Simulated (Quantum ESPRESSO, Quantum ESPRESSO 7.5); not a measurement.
**1T-HfTe2, 2 layers, AA stacking: a series in the field along the normal**

Wanted: a table for 1T-HfTe2, 2 layers, AA stacking against the field along the normal, and what can be fitted to it.

Calculated with Quantum ESPRESSO 7.5; plane-wave DFT, PBE, GBRV ultrasoft pseudopotentials (geometry by pw.x at PBE-D3(BJ), GBRV ultrasoft).

## (1) The structure

The cell holds 6 atoms: 4 Te and 2 Hf. Cell: a = 3.970 Å, b = 3.970 Å, c = 27.786 Å, α = 90.0°, β = 90.0°, γ = 120.0°. It derives from HfTe2. Vacuum lies along c.

Set-up: Cell and atoms are relaxed without a field with a D3(BJ) correction and then held. Sawtooth field with dipole correction, 17 Å of vacuum in the starting cell, Fermi-Dirac smearing of 0.002 Ry; bands along a path at each field.

Members -0.05, 0.1, -0.1, 0.2, -0.2, 0.3 and -0.3 took the same steps and show in the table alone.

## (2) Relaxing cell and ions of the reference

What the set-up leaves free in this member is relaxed.

File ref.relax.in:

```
&control
  prefix = 'ref.relax'
  outdir = './out'
  pseudo_dir = './pseudo'
  nstep = 80
  forc_conv_thr = 0.0004
  calculation = 'vc-relax'
  etot_conv_thr = 1e-06
/
&system
  ibrav = 0
  nat = 6
  ntyp = 2
  ecutwfc = 50
  ecutrho = 250
  vdw_corr = 'grimme-d3'
  dftd3_version = 4
  occupations = 'smearing'
  smearing = 'fd'
  degauss = 0.004
/
&electrons
  conv_thr = 1e-09
  mixing_beta = 0.4
  electron_maxstep = 120
  mixing_mode = 'plain'
/
&ions
/
&cell
  cell_dofree = '2Dxy'
  press_conv_thr = 0.3
/
ATOMIC_SPECIES
  Te  127.6000  te_pbe_v1.uspp.F.UPF
  Hf  178.4900  hf_pbe_v1.uspp.F.UPF
CELL_PARAMETERS angstrom
  3.97000000000000 0.00000000000000 0.00000000000000
  -1.98500000000000 3.43812085302422 0.00000000000000
  0.00000000000000 0.00000000000000 27.78629465988941
ATOMIC_POSITIONS crystal
  Te  0.666666666700 0.333333333300 0.305906206784
  Hf  0.000000000000 0.000000000000 0.374161930989
  Te  0.333333333300 0.666666666700 0.442417655194
  Te  0.666666666700 0.333333333300 0.557582344806
  Hf  0.000000000000 0.000000000000 0.625838069011
  Te  0.333333333300 0.666666666700 0.694093793216
K_POINTS automatic
  12 12 1 0 0 0
```

The run is started by

```bash
> OMP_NUM_THREADS=1 mpirun -n 4 pw.x -nk 4 -in ref.relax.in > ref.relax.out
```

The log of the run:

```text
Program PWSCF v.7.5 starts
[citation notice left out]

     Parallel version (MPI & OpenMP), running on       4 processor cores
     Number of MPI processes:                 4
     Threads/MPI process:                     1

     MPI processes distributed on     1 nodes
[...]
Current dimensions of program PWSCF are:
     Max number of different atomic species (ntypx) = 10
     Max number of k-points (npk) =  40000
     Max angular momentum in pseudopotentials (lmaxx) =  4
     Message from routine setup:
     using ibrav=0 with symmetry is DISCOURAGED, use correct ibrav instead

     K-points division:     npool     =       4
     Subspace diagonalization in iterative solution of the eigenvalue problem:
     a serial algorithm will be used

     G-vector sticks info
     --------------------
     sticks:   dense  smooth     PW     G-vecs:    dense   smooth      PW
     Sum         955     769    223               170731   122109   19081

     Using Slab Decomposition

     bravais-lattice index     =            0
     lattice parameter (alat)  =       7.5022  a.u.
     unit-cell volume          =    2559.4042 (a.u.)^3
     number of atoms/cell      =            6
     number of atomic types    =            2
     number of electrons       =        48.00
     number of Kohn-Sham states=           29
     kinetic-energy cutoff     =      50.0000  Ry
     charge density cutoff     =     250.0000  Ry
     scf convergence threshold =      1.0E-09
     mixing beta               =       0.4000
     number of iterations used =            8  plain     mixing
     energy convergence thresh.=      1.0E-06
     force convergence thresh. =      4.0E-04
     press convergence thresh. =      3.0E-01
     Exchange-correlation= SLA  PW   PBE  PBE
                           (   1   4   3   4   0   0   0)
     nstep                     =           80

     celldm(1)=   7.502213  celldm(2)=   0.000000  celldm(3)=   0.000000
     celldm(4)=   0.000000  celldm(5)=   0.000000  celldm(6)=   0.000000

     crystal axes: (cart. coord. in units of alat)
               a(1) = (   1.000000   0.000000   0.000000 )
               a(2) = (  -0.500000   0.866025   0.000000 )
               a(3) = (   0.000000   0.000000   6.999067 )

     reciprocal axes: (cart. coord. in units 2 pi/alat)
               b(1) = (  1.000000  0.577350 -0.000000 )
               b(2) = (  0.000000  1.154701  0.000000 )
               b(3) = (  0.000000 -0.000000  0.142876 )

     PseudoPot. # 1 for Te read from file:
     ./pseudo/te_pbe_v1.uspp.F.UPF
     Pseudo is Ultrasoft + core correction, Zval =  6.0
     Generated by new atomic code, or converted to UPF format
     Using radial grid of  891 points,  5 beta functions with:
                l(1) =   0
                l(2) =   0
                l(3) =   1
                l(4) =   1
                l(5) =   2
     Q(r) pseudized with  6 coefficients,  rinner =    1.800   1.800   1.800
                                                       1.800   1.800

     PseudoPot. # 2 for Hf read from file:
     ./pseudo/hf_pbe_v1.uspp.F.UPF
     Pseudo is Ultrasoft + core correction, Zval = 12.0
     Generated by new atomic code, or converted to UPF format
     Using radial grid of  921 points,  8 beta functions with:
                l(1) =   0
                l(2) =   0
                l(3) =   0
                l(4) =   1
                l(5) =   1
                l(6) =   2
                l(7) =   2
                l(8) =   3
     Q(r) pseudized with  6 coefficients,  rinner =    1.200   1.200   1.200
                                                       1.200   1.200   1.200
                                                       1.200

     atomic species   valence    mass     pseudopotential
     Te                6.00   127.60000     Te( 1.00)
     Hf               12.00   178.49000     Hf( 1.00)

     12 Sym. Ops., with inversion, found

   Cartesian axes

     site n.     atom                  positions (alat units)
         1        Te     tau(   1) = (   0.5000000   0.2886751   2.1410579  )
         2        Hf     tau(   2) = (   0.0000000   0.0000000   2.6187843  )
         3        Te     tau(   3) = (  -0.0000000   0.5773503   3.0965107  )
         4        Te     tau(   4) = (   0.5000000   0.2886751   3.9025560  )
         5        Hf     tau(   5) = (   0.0000000   0.0000000   4.3802824  )
         6        Te     tau(   6) = (  -0.0000000   0.5773503   4.8580087  )

     --------------------------------------------
     DFT-D3 Dispersion Correction (3-body terms):
     --------------------------------------------
       Reference C6 values for interpolation:

         atom   Coordination number   C6
         Te         0.000           851.07
         Te         0.981           850.20
         Te         1.964           837.16
         Hf         0.000          2882.48
         Hf         1.925          1560.77
         Hf         3.884           841.95

       Values used:

         atom   Coordination number  R0_AB[au]  C6      C8
         Te         3.235            3.676    837.16  84978.06
         Hf         6.987            4.011    841.95 170130.07
         Te         3.444            3.676    837.16  84978.06
         Te         3.444            3.676    837.16  84978.06
         Hf         6.987            4.011    841.95 170130.07
         Te         3.235            3.676    837.16  84978.06

         Molecular C6 ( Ry / a.u.^6 ) =     30188.43

     number of k points=    19  Fermi-Dirac smearing, width (Ry)=  0.0040
                       cart. coord. in units 2pi/alat
        k(    1) = (   0.0000000   0.0000000   0.0000000), wk =   0.0138889
        k(    2) = (   0.0000000   0.0962250   0.0000000), wk =   0.0833333
        k(    3) = (   0.0000000   0.1924501   0.0000000), wk =   0.0833333
        k(    4) = (   0.0000000   0.2886751   0.0000000), wk =   0.0833333
        k(    5) = (   0.0000000   0.3849002   0.0000000), wk =   0.0833333
        k(    6) = (   0.0000000   0.4811252   0.0000000), wk =   0.0833333
        k(    7) = (   0.0000000  -0.5773503   0.0000000), wk =   0.0416667
        k(    8) = (   0.0833333   0.1443376   0.0000000), wk =   0.0833333
        k(    9) = (   0.0833333   0.2405626   0.0000000), wk =   0.1666667
        k(   10) = (   0.0833333   0.3367877   0.0000000), wk =   0.1666667
[...]
k(   19) = (   0.3333333   0.5773503   0.0000000), wk =   0.0277778

     Dense  grid:   170731 G-vectors     FFT dimensions: (  40,  40, 270)

[...]
new conv_thr            =       0.0000000006 Ry

     new unit-cell volume =   2489.13580 a.u.^3 (   368.85187 Ang^3 )
     density =      3.90487 g/cm^3

CELL_PARAMETERS (angstrom)
   3.915122551  -0.000000000   0.000000000
  -1.957561275   3.390595588   0.000000000
   0.000000000   0.000000000  27.786294660

ATOMIC_POSITIONS (crystal)
Te               0.6666666667        0.3333333333        0.3089725651
Hf              -0.0000000000       -0.0000000000        0.3743436624
Te               0.3333333333        0.6666666667        0.4395510872
Te               0.6666666667        0.3333333333        0.5604489128
Hf              -0.0000000000       -0.0000000000        0.6256563376
Te               0.3333333333        0.6666666667        0.6910274349

[...]
NEW-OLD atomic charge density approx. for the potential
     New effective cutoffs (rho, wfc):  256.64   51.41

     Check: negative core charge=   -0.000003

     negative rho (up, down):  2.311E-01 0.000E+00

     total cpu time spent up to now is      207.9 secs

     per-process dynamical memory:   188.1 Mb

[...]
!    total energy              =    -424.44489647 Ry
[...]
Total force =     0.015640     Total SCF correction =     0.000026
[...]
number of bfgs steps    =   3
[...]
new trust radius        =       0.0368879500 bohr
[...]
!    total energy              =    -424.44562029 Ry
[...]
Total force =     0.004723     Total SCF correction =     0.000020
[...]
number of bfgs steps    =   4
[...]
new trust radius        =       0.0038226936 bohr
[...]
!    total energy              =    -424.44564257 Ry
[...]
Total force =     0.004376     Total SCF correction =     0.000005
[...]
number of bfgs steps    =   5
[...]
new trust radius        =       0.0042049630 bohr
[...]
!    total energy              =    -424.44747116 Ry
[...]
Total force =     0.002488     Total SCF correction =     0.000008
[...]
number of bfgs steps    =  18
[...]
new trust radius        =       0.0191279093 bohr
[...]
Self-consistent Calculation

     iteration #  1     ecut=    50.00 Ry     beta= 0.40
     Davidson diagonalization with overlap
     ethr =  1.00E-06,  avg # of iterations =  6.2

     negative rho (up, down):  2.320E-01 0.000E+00

     total cpu time spent up to now is     1321.6 secs

     total energy              =    -424.44551017 Ry
     estimated scf accuracy    <       0.00387399 Ry

[...]
iteration # 13     ecut=    50.00 Ry     beta= 0.40
[...]
negative rho (up, down):  2.320E-01 0.000E+00

[...]
End of self-consistent calculation

          k = 0.0000 0.0000 0.0000 ( 15425 PWs)   bands (ev):

   -61.2335 -61.2335 -29.8393 -29.8393 -29.8393 -29.8393 -29.8393 -29.8392
   -10.7117 -10.4383  -9.7031  -9.3915  -3.5758  -2.7113  -0.5436  -0.3941
    -0.3941  -0.3504  -0.3504   0.7805   1.9488   1.9488   2.1010   2.1010
     2.4290   2.5940   2.5940   2.6127   2.6127

          k =-0.0000 0.0981 0.0000 ( 15377 PWs)   bands (ev):

   -61.2333 -61.2333 -29.8449 -29.8449 -29.8406 -29.8406 -29.8381 -29.8380
   -10.6369 -10.3631  -9.6666  -9.3657  -3.4850  -2.6340  -0.9768  -0.6362
    -0.3805  -0.3252  -0.0130   0.8308   1.1446   1.2657   1.5551   1.7043
     2.4377   2.6089   2.9461   2.9809   3.0132

          k =-0.0000 0.1963 0.0000 ( 15347 PWs)   bands (ev):

   -61.2329 -61.2329 -29.8602 -29.8602 -29.8442 -29.8442 -29.8348 -29.8348
   -10.4217 -10.1478  -9.5624  -9.2936  -3.2277  -2.4337  -1.4879  -1.0951
    -0.3628  -0.2773  -0.1643   0.0451   0.2045   0.9239   1.0540   1.2143
     2.2420   2.3776   3.2355   3.4399   3.5016

          k =-0.0000 0.2944 0.0000 ( 15329 PWs)   bands (ev):

   -61.2324 -61.2324 -29.8811 -29.8811 -29.8491 -29.8491 -29.8304 -29.8304
   -10.0967  -9.8265  -9.4054  -9.1903  -2.8817  -2.2842  -1.9521  -1.5420
    -1.2336  -0.9603  -0.4029  -0.2781   0.0752   0.6816   0.7076   0.8823
     1.9184   2.0404   3.5010   3.7346   3.8386

          k =-0.0000 0.3925 0.0000 ( 15276 PWs)   bands (ev):

   -61.2319 -61.2319 -29.9018 -29.9018 -29.8539 -29.8539 -29.8260 -29.8259
    -9.7258  -9.4724  -9.2186  -9.0742  -2.9106  -2.5978  -2.4284  -1.8718
    -1.7132  -1.1065  -0.5238  -0.3692  -0.3279   0.3427   0.5434   0.7444
     1.6325   1.7808   3.8429   3.9645   4.0514

          k =-0.0000 0.4906 0.0000 ( 15232 PWs)   bands (ev):

   -61.2315 -61.2315 -29.9169 -29.9169 -29.8575 -29.8575 -29.8227 -29.8227
    -9.4209  -9.2229  -9.0333  -8.9488  -3.4384  -3.2950  -2.4988  -2.0570
    -1.4396  -1.0307  -0.6475  -0.6251  -0.4794   0.0980   0.4852   0.7158
     1.4834   1.6323   4.1785   4.2123   4.2404

[...]
the Fermi energy is     1.5699 ev

!    total energy              =    -424.44753326 Ry
     estimated scf accuracy    <          3.0E-11 Ry
     smearing contrib. (-TS)   =      -0.00108153 Ry
     internal energy E=F+TS    =    -424.44645173 Ry

     The total energy is F=E-TS. E is the sum of the following terms:
     one-electron contribution =   -1730.20095614 Ry
     hartree contribution      =     868.81015177 Ry
     xc contribution           =    -209.30813975 Ry
     ewald contribution        =     646.41191639 Ry
     DFT-D3 Dispersion         =      -0.15942400 Ry

     convergence has been achieved in  13 iterations

     negative rho (up, down):  2.320E-01 0.000E+00

     Forces acting on atoms (cartesian axes, Ry/au):

     atom    1 type  1   force =     0.00000000    0.00000000   -0.00101189
     atom    2 type  2   force =     0.00000000    0.00000000   -0.00081850
     atom    3 type  1   force =     0.00000000    0.00000000    0.00231978
     atom    4 type  1   force =     0.00000000    0.00000000   -0.00231978
     atom    5 type  2   force =     0.00000000    0.00000000    0.00081850
     atom    6 type  1   force =     0.00000000    0.00000000    0.00101189

     Total force =     0.003762     Total SCF correction =     0.000023

     Computing stress (Cartesian axis) and pressure

     negative rho (up, down):  2.320E-01 0.000E+00
          total   stress  (Ry/bohr**3)                   (kbar)     P=        1.89
   0.00001486  -0.00000000  -0.00000000            2.19       -0.00       -0.00
  -0.00000000   0.00001486  -0.00000000           -0.00        2.19       -0.00
   0.00000000   0.00000000   0.00000878            0.00        0.00        1.29

     Energy error            =      6.2E-05 Ry
     Gradient error          =      2.3E-03 Ry/Bohr
     Cell gradient error     =      2.2E+00 kbar

     number of scf cycles    =  20
     number of bfgs steps    =  19

     enthalpy           old  =    -424.4474711648 Ry
     enthalpy           new  =    -424.4475332645 Ry

     CASE: enthalpy          _new < enthalpy          _old

     new trust radius        =       0.0210407003 bohr
     new conv_thr            =            5.8E-11 Ry

     new unit-cell volume =   2470.53859 a.u.^3 (   366.09605 Ang^3 )
     density =      3.93426 g/cm^3

CELL_PARAMETERS (angstrom)
   3.900469500   0.000000000   0.000000000
  -1.950234750   3.377905674   0.000000000
   0.000000000   0.000000000  27.786294660

ATOMIC_POSITIONS (crystal)
Te               0.6666666667        0.3333333333        0.3160641657
Hf               0.0000000000       -0.0000000000        0.3806908565
Te               0.3333333333        0.6666666667        0.4448398819
Te               0.6666666667        0.3333333333        0.5551601181
Hf              -0.0000000000        0.0000000000        0.6193091435
Te               0.3333333333        0.6666666667        0.6839358343

[...]
NEW-OLD
```

Wall time 29 min (4 MPI ranks of Arm Neoverse V2, shared host); peak memory 1.9 GiB.

Step by step (22 of 25):

```csv
step,energy less that of the first step (eV),largest force (eV/Å),volume (Å³)
1,0.0000,1.1039,379.26
2,-0.1211,0.8877,376.48
3,-0.2217,0.6371,373.42
4,-0.3045,0.2363,368.85
6,-0.3147,0.0569,366.62
7,-0.3151,0.0468,366.65
8,-0.3157,0.0502,366.63
9,-0.3167,0.0588,366.56
10,-0.3181,0.0688,366.43
11,-0.3202,0.0804,366.19
12,-0.3232,0.0938,365.79
14,-0.3314,0.1220,364.13
15,-0.3339,0.1378,362.96
16,-0.3352,0.1138,362.85
17,-0.3371,0.0675,362.94
18,-0.3387,0.0213,363.29
19,-0.3396,0.0413,363.83
20,-0.3404,0.0596,364.69
22,-0.3423,0.0258,367.65
23,-0.3424,0.0074,367.82
24,-0.3424,0.0003,367.74
25,-0.3448,0.0023,367.74
```

```csv
cell as run,before,after,change
a (Å),3.970,3.909,-1.5 %
b (Å),3.970,3.909,-1.5 %
```

The atoms that moved most (Å, along periodic axes as changes of fractional coordinates times the final cell, across vacuum about the mean position):

```csv
atom,dx,dy,dz,length
Te1,0.000,0.000,0.288,0.288
Te6,0.000,0.000,-0.288,0.288
Hf5,0.000,0.000,-0.186,0.186
Hf2,0.000,0.000,0.186,0.186
Te4,0.000,0.000,-0.074,0.074
Te3,0.000,0.000,0.074,0.074
```

 The last row is no step: it is a fresh SCF in the final cell with a new plane-wave basis, -2 meV from the row before.

Read from the output:

- free energy: -5774.9073 eV
- energy at zero smearing: -5774.8999 eV
- Fermi energy: 1.513 eV

(Continued in part 2 of 4.)

[Logs are printed without paths, hosts, clocks, repeated set-up lines and the standing remarks that a program may print on its own settings, such as how far it seeks lower states.]

[Hosts, paths, dates, database ids (printed as entryN), source tags and the programs' standing remarks are cut or masked in the printed files.]

[Maps of the electrostatic potential energy from the unnamed code leave out the sawtooth potential of an applied field or a dipole correction, so their vacuum need not be flat; planar profiles and work functions include it.]
